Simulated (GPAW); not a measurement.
Entries from a set of simulations; values are calculated unless marked as measured.

```
Antimonene monolayer in an electric field
1.0
     4.11151    0.00000    0.00000
    -2.05575    3.56067    0.00000
     0.00000    0.00000   15.63550
Sb
2
Direct
  0.66667 0.33333 0.44770
  0.33333 0.66667 0.55230
# method: GPAW, PAW setups; slab in vacuum (and 2 further levels or steps)
# program: GPAW 26.7.0
# settings of one run: mode pw, cutoff 400 eV, PBE, k mesh (9, 9), fermi-dirac smearing, smearing width 0.05 eV, nbands 160, dipole on, probe 4.8 Å, vac 7 Å
# cost: 10 runs, 8.1 min in all on 1 thread of Arm Neoverse V2, shared host (the runs of this entry)
# notes: The layer’s cell and atoms come from the relaxation; spin-orbit coupling and temperature are left out.
# work function, both faces (Fermi level placed in the gap by the smearing): 4.23 eV
# ionisation energy from the upper face (highest filled level on the mesh): 4.85 eV
# electron affinity from the upper face (lowest empty Kohn-Sham level on the mesh): 3.55 eV
# dipole along the normal: -4.2e-5 e Å, near the numerical noise
# induced dipole per field: 0.366 e Å per V/Å
# out-of-plane polarisability per area, α/(ε0 A): 4.53 Å
```

[Logs are printed without paths, hosts, clocks, repeated set-up lines and the standing remarks that a program may print on its own settings, such as how far it seeks lower states.]

[Hosts, paths, dates, database ids (printed as entryN), source tags and the programs' standing remarks are cut or masked in the printed files.]
